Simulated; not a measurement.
# 1T-SnSSe 5 layers, AA: dipole of the cell against applied field, fitted and tested on a withheld row

System: 1T-SnSSe 5 layers, AA, 5 Se, 5 Sn and 5 S in the cell. Cell as run: a = 3.753, b = 3.753, c = 44.730 Å, angles 90.0, 90.0, 120.0°, 15 atoms. From the study “5-layer 1T-SnSSe (AA) in a perpendicular field”.

Method: plane-wave DFT, PBE-D3(BJ), built-in PAW; response to a field along the normal, atoms held. The program's warnings: xc potential rough in thin density. Semilocal functionals give gaps that are too small, and excitons are not included. Spin-orbit coupling is left out, which matters for the bands of elements this heavy.

Results; the value marked ? is withheld:

```csv
applied field (V/Å),dipole of the cell (e·Å)
-0.1,-0.2497
0,-0.0727
0.1,?
0.2,0.3016
0.3,0.4926
```

**Question.** What dipole of the cell should the row at applied field = 0.1 V/Å hold? Fit a suitable law to the other rows.

**Law.** In a weak field the induced dipole is proportional to the field, so the points should lie on a straight line whose intercept is the permanent dipole. In symbols, p = c0 + c1 F, with dipole of the cell in e·Å.

**Fit.** Least squares on 4 rows: the means are 0.1 for F and 0.11795 for the value; the sums about the means are Sxx = 0.1 and Sxy = 0.18589. So c1 = Sxy/Sxx = 1.8589 and c0 = 0.11795 − c1 × 0.1 = -0.06794.

```csv
applied field (V/Å),computed,fit,computed − fit
-0.1,-0.2497,-0.25383,0.00413
0,-0.0727,-0.06794,-0.00476
0.2,0.3016,0.30384,-0.00224
0.3,0.4926,0.48973,0.00287
```

The slope, 1.86 e Å²/V, is the response of the cell; times 14.40 eV Å it is a polarisability volume α of 26.8 Å³. Over the cell's area of 12.19 Å², 4πα/A = 27.6 Å, which in a slab model is d (1 − 1/ε).

**Prediction.** At applied field = 0.1 V/Å the law predicts 0.11795 e·Å. The computed value is 0.1120 e·Å, 0.00595 below the prediction (5.0 % of it). The row lies between fitted rows, so this is an interpolation. The miss is 1.6 times the rms residual of the fit, 0.00364.

Measured cost of this study's runs, whether or not they are used above (PBE-D3(BJ), SnSeS, 15 atoms, k-mesh 12×12×1, cutoff 420 eV), all on 8 threads of AMD EPYC 9B45 (Zen 5), shared host:

| run | runs | wall time |
| --- | --- | --- |
| SCF, bands and DOS | 1 | 16 s |
| SCF and bands | 4 | 18 to 19 s each |

[Logs are printed without paths, hosts, clocks, repeated set-up lines and the standing remarks that a program may print on its own settings, such as how far it seeks lower states.]

[Hosts, paths, dates, database ids (printed as entryN), source tags and the programs' standing remarks are cut or masked in the printed files.]

[Maps of the electrostatic potential energy from the program leave out the sawtooth potential of an applied field or a dipole correction, so their vacuum need not be flat; planar profiles and work functions include it.]
